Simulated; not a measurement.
# Simulated STM of Co monolayer on Be(0001), started antiferromagnetic, part 3 of 4

Aim: Tersoff-Hamann images and vacuum spectra of Co monolayer on Be(0001), started antiferromagnetic.

Plane-wave DFT, PBE, built-in PAW (the session's first sound run).

So far. Step 2 (Relaxing the slab): The work function of the upper face is 5.14 eV.

In doubt: warnings of the run leave room for a lower electronic state (step 3), so energies may not be the lowest and differences between runs may mislead.

### 3. Images and spectra (continued)

Level of this step: plane-wave DFT, PBE, built-in PAW; Tersoff-Hamann images.

States from 0 to 2 eV. The planar mean of the window's density by height over the top atom:

```
height over the top atom (Å)  planar mean of the window's density (e/Å³)
                        1.50                                      0.0221
                        1.75                                      0.0142
                        2.00                                     0.00885
                        2.25                                     0.00542
                        2.50                                     0.00328
                        2.75                                     0.00197
                        3.00                                     0.00117
                        3.25                                      6.9e-4
                        3.50                                      4.0e-4
                        3.75                                      2.3e-4
                        4.00                                      1.3e-4
                        4.25                                      7.6e-5
                        4.50                                      4.3e-5
                        4.75                                      2.4e-5
                        5.00                                      1.4e-5
                        5.25                                      7.7e-6
                        5.50                                      4.3e-6
                        5.75                                      2.4e-6
                        6.00                                      1.4e-6
                        6.25                                      7.6e-7
                        6.50                                      4.2e-7
                        6.75                                      2.4e-7
```

Projected DOS per atom over height of the atomic layer and energy from the Fermi level. Layers: Be2 Be2 Be2 Be2 Co2 from below.

Values in states/eV, 22 rows by 5 columns, each cell a mean:
```
0.08 0.14 0.07 0.02 0.06
0.06 0.09 0.08 0.05 0.15
0.11 0.08 0.09 0.07 0.16
0.16 0.07 0.09 0.10 0.23
0.05 0.05 0.05 0.19 0.35
0.01 0.01 0.03 0.10 0.36
0.01 0.01 0.03 0.08 0.43
0.02 0.02 0.03 0.06 0.68
0.04 0.05 0.06 0.08 1.16
0.06 0.06 0.11 0.05 2.12
0.07 0.06 0.06 0.05 2.01
0.09 0.07 0.04 0.05 2.41
0.13 0.10 0.04 0.07 1.73
0.16 0.15 0.07 0.05 2.46
0.14 0.11 0.06 0.04 2.51
0.17 0.06 0.06 0.07 1.91
0.21 0.11 0.10 0.09 1.41
0.19 0.13 0.12 0.06 1.74
0.19 0.11 0.14 0.08 1.49
0.18 0.14 0.10 0.11 1.16
0.17 0.15 0.16 0.12 0.85
0.17 0.15 0.16 0.12 0.53
```
Columns: height of the atomic layer (Å) from 8.5 to 15.7; rows upwards: energy from the Fermi level (eV) from -4.97 to 3.92.

Site moment by atom:

```csv
atom,site moment (μB)
Be1,0.000
Be2,0.000
Be3,0.000
Be4,0.000
Be5,0.003
Be6,-0.003
Be7,0.004
Be8,-0.004
Co9,0.371
Co10,-0.371
```

Spin density in the ca plane at fractional y = 0.000, with atoms of Be and Co within 0.2 Å of it.

Ten even steps from '0' (-8.85 × 1e-1 e/Å³) to '9' (9.42 × 1e-1 e/Å³), each cell a mean:
```
44444444444444444444444577544444444444444444
44444444444444444444444455444444444444444444
44444444444444444444444444444444444444444444
44444444444444444444444444444444444444444444
44444444444444444444444434444444444444444444
44444444444444444444444300444444444444444444
44444444444444444444444422444444444444444444
44444444444444444444444444444444444444444444
44444444444444444444444444444444444444444444
44444444444444444444444444444444444444444444
44444444444444444444444555544444444444444444
44444444444444444444444599544444444444444444
```
Columns run along c (16.0 Å, from fractional 0.28 to 0.94 of the cell), rows up along a (4.6 Å). Atoms in or near the plane, at fractional coordinates: Be at (0.35, 0.00), Be at (0.35, 0.50), Be at (0.50, 0.00), Be at (0.50, 0.50), Co at (0.65, 0.00), Co at (0.65, 0.50).

Band density in the ca plane at fractional y = 0.000, with atoms of Be and Co within 0.2 Å of it.

Ten steps, logarithmic in the rise over the least value, from '0' (0.0 Å⁻³) to '9' (1.3 Å⁻³), each cell a mean:
```
00110000110000000000002688520000000000000000
00011000000000000000001344310000000000000000
00011000000000000000000111100000000000000000
00011000000000000000000122200000000000000000
00111000000000000000002466410000000000000000
00110000110000000000002699520000000000000000
00110000110000000000002688520000000000000000
00011000000000000000001344310000000000000000
00011000000000000000000111100000000000000000
00011000000000000000000122200000000000000000
00111000000000000000002466410000000000000000
00110001110000000000002699520000000000000000
```
Columns run along c (16.0 Å, from fractional 0.28 to 0.94 of the cell), rows up along a (4.6 Å). Atoms in or near the plane, at fractional coordinates: Be at (0.35, 0.00), Be at (0.35, 0.50), Be at (0.50, 0.00), Be at (0.50, 0.50), Co at (0.65, 0.00), Co at (0.65, 0.50).

Band density in the ca plane at fractional y = 0.000, with atoms of Be and Co within 0.2 Å of it.

Ten steps, logarithmic in the rise over the least value, from '0' (0.0 Å⁻³) to '9' (4.8 Å⁻³), each cell a mean:
```
00011000111000000000002588510000000000000000
00011000010000000000001344310000000000000000
00011000000000000000000111100000000000000000
00011100000000000000001222210000000000000000
00011000110000000000002466410000000000000000
00110001111000000000002699510000000000000000
00011000111000000000002588510000000000000000
00011000010000000000001344310000000000000000
00011000000000000000000111100000000000000000
00011100000000000000001222210000000000000000
00011000110000000000002466410000000000000000
00110001111000000000002699510000000000000000
```
Columns run along c (16.0 Å, from fractional 0.28 to 0.94 of the cell), rows up along a (4.6 Å). Atoms in or near the plane, at fractional coordinates: Be at (0.35, 0.00), Be at (0.35, 0.50), Be at (0.50, 0.00), Be at (0.50, 0.50), Co at (0.65, 0.00), Co at (0.65, 0.50).

By hand: a state at energy E under a flat barrier decays with κ = 0.512 √(barrier in eV) Å⁻¹. For the window at +0.3 V the mean barrier is 5.14 − (+0.15) = 4.99 eV, so κ = 1.14 Å⁻¹ for states at the zone centre; the fit gives 1.22 Å⁻¹. It is larger, as for states with momentum along the surface, which decay faster.

Over the biases and setpoints the corrugation runs from 0.0012 to 0.13 Å.

### 4. A changed input

A run with a changed input: it repeats the earlier run that gave the images with kpoints.mp_grid.grid from [18, 30, 1] to [4, 8, 1]; its output block differs too.

The input, input.yaml:

```yaml
crystal:
  lattice:
    - [4.58, 0.0, 0.0]
    - [1.145, 1.9831981747, 0.0]
    - [0.0, 0.0, 24.17686]
  atoms:
    - { symbol: Be, position: [0.0, 0.0, 0.3515758457] }
    - { symbol: Be, position: [0.5, 0.0, 0.3515758457] }
    - { symbol: Be, position: [0.33333333, 0.66666667, 0.4257879228] }
    - { symbol: Be, position: [0.83333333, 0.66666667, 0.4257879228] }
    - { symbol: Be, position: [-0.0006514928, 0.0006514928, 0.5004263189] }
    - { symbol: Be, position: [0.4993473687, 0.0006526313, 0.5004267311] }
    - { symbol: Be, position: [0.3321469631, 0.6678530369, 0.5756985455] }
    - { symbol: Be, position: [0.8321435128, 0.6678564872, 0.5756972665] }
    - { symbol: Co, position: [-0.0019160448, 0.0019160448, 0.6514329393], spin: 3.0 }
    - { symbol: Co, position: [0.4980840713, 0.0019159287, 0.6514335013], spin: -3.0 }
magnetization:
  spin_polarized: true
kpoints:
  mp_grid: { grid: [4, 8, 1] }
hamiltonian:
  xc: pbe
scf:
  occupations: { method: fermi_dirac, width: 0.05 }
  convergence: { dr2_threshold: 1.0e-09 }
  n_extra_bands: 22
efield:
  axis: 3
  dipole_correction: true
  ramp_position: 0.97
  ramp_width: 0.06
output:
  band_densities: [{ e_range: [-1.0, 0] }, { e_range: [0, 1.0] }]
  write_potential: true
  write_density: true
  volumetric_format: npy
```

Run with:

```bash
$ dft run input.yaml --threads 4 --pin off --max-ram 6144MiB --backend cpu --events-out ev --progress --plain --runs-dir out
```

Numbers of over 12 decimals in the logs are rounded to 6 here.

The program printed:

```text
[...]
Crystal: 10 atoms, lattice volume = 219.600 Å³
Basis set: ecut = 420 eV, 4315 PW (Γ)
Bands: 47, of which v1, the nominal top of the filled ones, is band 25 counted from 1 (24 counted from 0)
Symmetry: 2 space group operations
k-points: 13 of 32 (time reversal used)
[...]
Starting moments: Σ|m| = 6 μB on 2 of 10 sites
[...]
SCF iter   1: F=—  HF=-10994.043133 eV  |F-HF|=—  |Δ(HF+E_count)|=         —  Δρ=7.26e-2 (↑7.25e-2 ↓7.26e-2)  dr2=1.88e1  dr2_m=8.77e0  M=0.001 μB ∫|m|=2.962 μB  β_m=0.30  ethr=3.10e-3  p=0.000 e·Å  D=1.19e-6 V/Å  ΔV_dip=-0.00 eV  dr2_dipole=1.63e0  V_vac-E_F(+/−)=8.50/8.50 eV  ⟨swp⟩=10.5  Hψ=8903  notcnv=0  defer=220
[...]
SCF iter  34: F=-10992.001461 eV  HF=-10992.001461 eV  |F-HF|=2.36e-11  |Δ(HF+E_count)|=  4.55e-11  Δρ=5.08e-8 (↑4.70e-8 ↓5.08e-8)  dr2=3.53e-11  dr2_m=7.76e-13  M=-0.000 μB ∫|m|=0.783 μB  ethr=1.00e-12  p=0.000 e·Å  D=1.15e-4 V/Å  ΔV_dip=-0.00 eV  dr2_dipole=6.55e-14  V_vac-E_F(+/−)=5.13/5.13 eV  ⟨swp⟩=16.1  Hψ=8162  notcnv=0
SCF 1 converged in 34 iterations: F = -10992.001461 eV  dr2 = 3.53e-11
[...]
point 1 (+, 4.0e-4 eV away): F - F(close) = +1.038e-5 eV
  point 2 (+, 1.6e-3 eV away): F - F(close) = +4.275e-5 eV
  point 3 (+, 6.4e-3 eV away): F - F(close) = +1.750e-4 eV
  point 4 (-, 4.0e-4 eV away): F - F(close) = +1.024e-5 eV
  point 5 (-, 1.6e-3 eV away): F - F(close) = +4.129e-5 eV
  point 6 (-, 6.4e-3 eV away): F - F(close) = +1.585e-4 eV
[...]
SCF iter  12: F=-10992.042439 eV  HF=-10992.042439 eV  |F-HF|=3.46e-11  |Δ(HF+E_count)|=  1.64e-11  Δρ=5.07e-8 (↑5.07e-8 ↓2.17e-8)  dr2=1.47e-11  dr2_m=5.97e-13  M=-1.320 μB ∫|m|=1.666 μB  ethr=1.00e-12  p=0.006 e·Å  D=4.88e-3 V/Å  ΔV_dip=-0.12 eV  dr2_dipole=2.24e-12  V_vac-E_F(+/−)=5.12/5.24 eV  ⟨swp⟩=1.0  Hψ=2549  notcnv=0
SCF 2 converged in 12 iterations: F = -10992.042439 eV  dr2 = 1.47e-11
[...]
SCF iter   4: F=—  HF=-10992.042443 eV  |F-HF|=—  |Δ(HF+E_count)|=   9.04e-5  Δρ=1.35e-4 (↑1.35e-4 ↓7.74e-5)  dr2=1.05e-4  dr2_m=2.04e-6  M=-1.319 μB ∫|m|=1.664 μB  ethr=1.27e-6  p=0.006 e·Å  D=4.85e-3 V/Å  ΔV_dip=-0.12 eV  dr2_dipole=2.57e-6  V_vac-E_F(+/−)=5.12/5.24 eV  ⟨swp⟩=1.2  Hψ=2763  notcnv=0
this SCF's setup event announced max_iter 4: a cap that the engine derives, which gives way to 154 iterations because this look along open shells stands lower than the state that it set out from. From here on the SCF can send more iterations than it announced.
SCF iter   5: F=—  HF=-10992.042439 eV  |F-HF|=—  |Δ(HF+E_count)|=   3.90e-6  Δρ=4.38e-5 (↑4.38e-5 ↓2.01e-5)  dr2=8.05e-6  dr2_m=4.61e-7  M=-1.319 μB ∫|m|=1.665 μB  ethr=2.46e-7  p=0.006 e·Å  D=4.86e-3 V/Å  ΔV_dip=-0.12 eV  dr2_dipole=3.62e-7  V_vac-E_F(+/−)=5.12/5.24 eV  ⟨swp⟩=1.0  Hψ=2548  notcnv=0
[...]
SCF iter  13: F=-10992.042439 eV  HF=-10992.042439 eV  |F-HF|=1.82e-12  |Δ(HF+E_count)|=  1.82e-12  Δρ=1.16e-8 (↑1.16e-8 ↓3.27e-9)  dr2=1.17e-12  dr2_m=4.86e-14  M=-1.320 μB ∫|m|=1.666 μB  ethr=1.00e-12  p=0.006 e·Å  D=4.88e-3 V/Å  ΔV_dip=-0.12 eV  dr2_dipole=2.40e-13  V_vac-E_F(+/−)=5.12/5.24 eV  ⟨swp⟩=1.0  Hψ=2548  notcnv=0
SCF 3 converged in 13 iterations: F = -10992.042439 eV  dr2 = 1.17e-12
[...]
SCF iter   2: F=-10992.042439 eV  HF=-10992.042439 eV  |F-HF|=3.46e-11  |Δ(HF+E_count)|=  2.73e-11  Δρ=5.68e-9 (↑5.68e-9 ↓5.11e-9)  dr2=6.98e-13  dr2_m=2.91e-16  M=-1.320 μB ∫|m|=1.666 μB  ethr=1.00e-12  p=0.006 e·Å  D=4.88e-3 V/Å  ΔV_dip=-0.12 eV  dr2_dipole=1.43e-13  V_vac-E_F(+/−)=5.12/5.24 eV  ⟨swp⟩=10.1  Hψ=4740  notcnv=0
SCF 4 converged in 2 iterations: F = -10992.042439 eV  dr2 = 6.98e-13
[...]
SCF iter   4: F=—  HF=-10992.049674 eV  |F-HF|=—  |Δ(HF+E_count)|=   9.07e-1  Δρ=7.87e-3 (↑7.87e-3 ↓2.20e-3)  dr2=2.63e0  dr2_m=2.10e-2  M=-2.497 μB ∫|m|=3.018 μB  ethr=2.00e-6  p=0.018 e·Å  D=1.46e-2 V/Å  ΔV_dip=-0.35 eV  dr2_dipole=1.14e0  V_vac-E_F(+/−)=5.23/5.58 eV  ⟨swp⟩=1.1  Hψ=4334  notcnv=0
an SCF towards Hund's moment on open shells that bore less, with the run's symmetry operations kept, reached no lower state that the run goes on to. This is no proof of a minimum
[...]
SCF converged after 2 iterations
Magnetization: -1.3196 μB (24.3402 up, 25.6598 down)
Absolute magnetization: 1.6676 μB (∫|ρ↑−ρ↓|, with the PAW one-centre terms)
[...]
Per-site moments (μB) at R_I (Å): [(0.00555839, 0.919351), (0.00555842, 0.919351), (0.000945215, 0.919351), (0.00094538, 0.919351), (-0.016258, 0.922463), (-0.016258, 0.922466), (0.000412994, 0.927370), (0.000411612, 0.927354), (-0.675279, 0.931280), (-0.675276, 0.931273)]
Free energy (F): -10992.042439 eV
[...]
Internal energy: -10992.008851 eV  (E = F + TS)
E sigma→0 (E₀):  -10992.025645 eV
Entropy (-TS):   -0.033588 eV (-3.359 meV/atom)
Fermi energy:    0.934051 eV
Dipole field:    D = 0.004879 V/Å  (p = 0.005921 e·Å, saw-weighted, corrected)
Work function:   Φ+ = 5.1241 eV   Φ− = 5.2421 eV
[...]
--- Band table (eV; the first three rows and the last of 26) ---
  k-point 0 ↑: bands = [... 21 lower, -0.5894, -0.1131, 0.8985, 0.9778, 1.4916, 1.4925, 2.1967, 2.2097, ... 18 higher]
  k-point 1 ↑: bands = [... 21 lower, -0.2328, -0.1547, 0.2741, 0.5371, 1.3243, 1.4049, 1.8833, 3.3322, ... 18 higher]
  k-point 2 ↑: bands = [... 21 lower, 0.0273, 0.3764, 0.5822, 0.6872, 1.2006, 2.1462, 2.9486, 3.5724, ... 18 higher]
  k-point 12 ↓: bands = [... 21 lower, -0.7707, 0.3214, 0.3214, 1.8749, 1.8749, 3.5189, 3.5189, 4.0153, ... 18 higher]
--- Band densities, each state counted as filled ---
  window                                       electrons  max residual (eV)  cut levels
  e_range: [-1, 0]                   2.718750 + 3.062500             3.0e-6           0
  e_range: [0, 1]                    2.406250 + 1.593750             3.3e-6           0
```

It took 82 s on 4 threads of AMD EPYC 9R14 (Zen 4), shared host; peak memory 0.98 GiB; 5.3 min of CPU time.

```
                                                 quantity  this run  earlier run  difference
                           work function, upper face (eV)     5.124        5.139      -0.015
                           work function, lower face (eV)     5.242        5.262      -0.019
                            dipole along the normal (e·Å)  0.005921     0.006129     -2.1e-4
                                        total moment (μB)    -1.320      1.22e-5        -1.3
                             decay constant at -1 V (Å⁻¹)     1.502        1.317        0.19
               corrugation at -1 V, setpoint from 3 Å (Å)   0.03633      0.04651      -0.010
corrugation at -1 V, setpoint from 3 Å, polarised tip (Å)   0.04168      0.09285      -0.051
                             decay constant at +1 V (Å⁻¹)     1.098        1.103     -0.0048
               corrugation at +1 V, setpoint from 3 Å (Å)   0.02320      0.02928     -0.0061
```

What moves beyond 0.01 in its unit (for the dipole 0.5 % and 5e-5 e·Å, for corrugations under 0.1 Å a tenth of their size): total moment (-1.32 μB), decay constant at -1 V (+0.185 Å⁻¹), corrugation at -1 V, setpoint from 3 Å, polarised tip (-0.0512 Å), dipole along the normal (-0.000208 e·Å) and corrugation at -1 V, setpoint from 3 Å (-0.0102 Å), among others.

The change shows in the results, which are not taken further.

(Part 3 of 4 ends here.)

[Logs are printed without paths, hosts, clocks, repeated set-up lines and the standing remarks that a program may print on its own settings, such as how far it seeks lower states.]

[Hosts, paths, dates, database ids (printed as entryN), source tags and the programs' standing remarks are cut or masked in the printed files.]
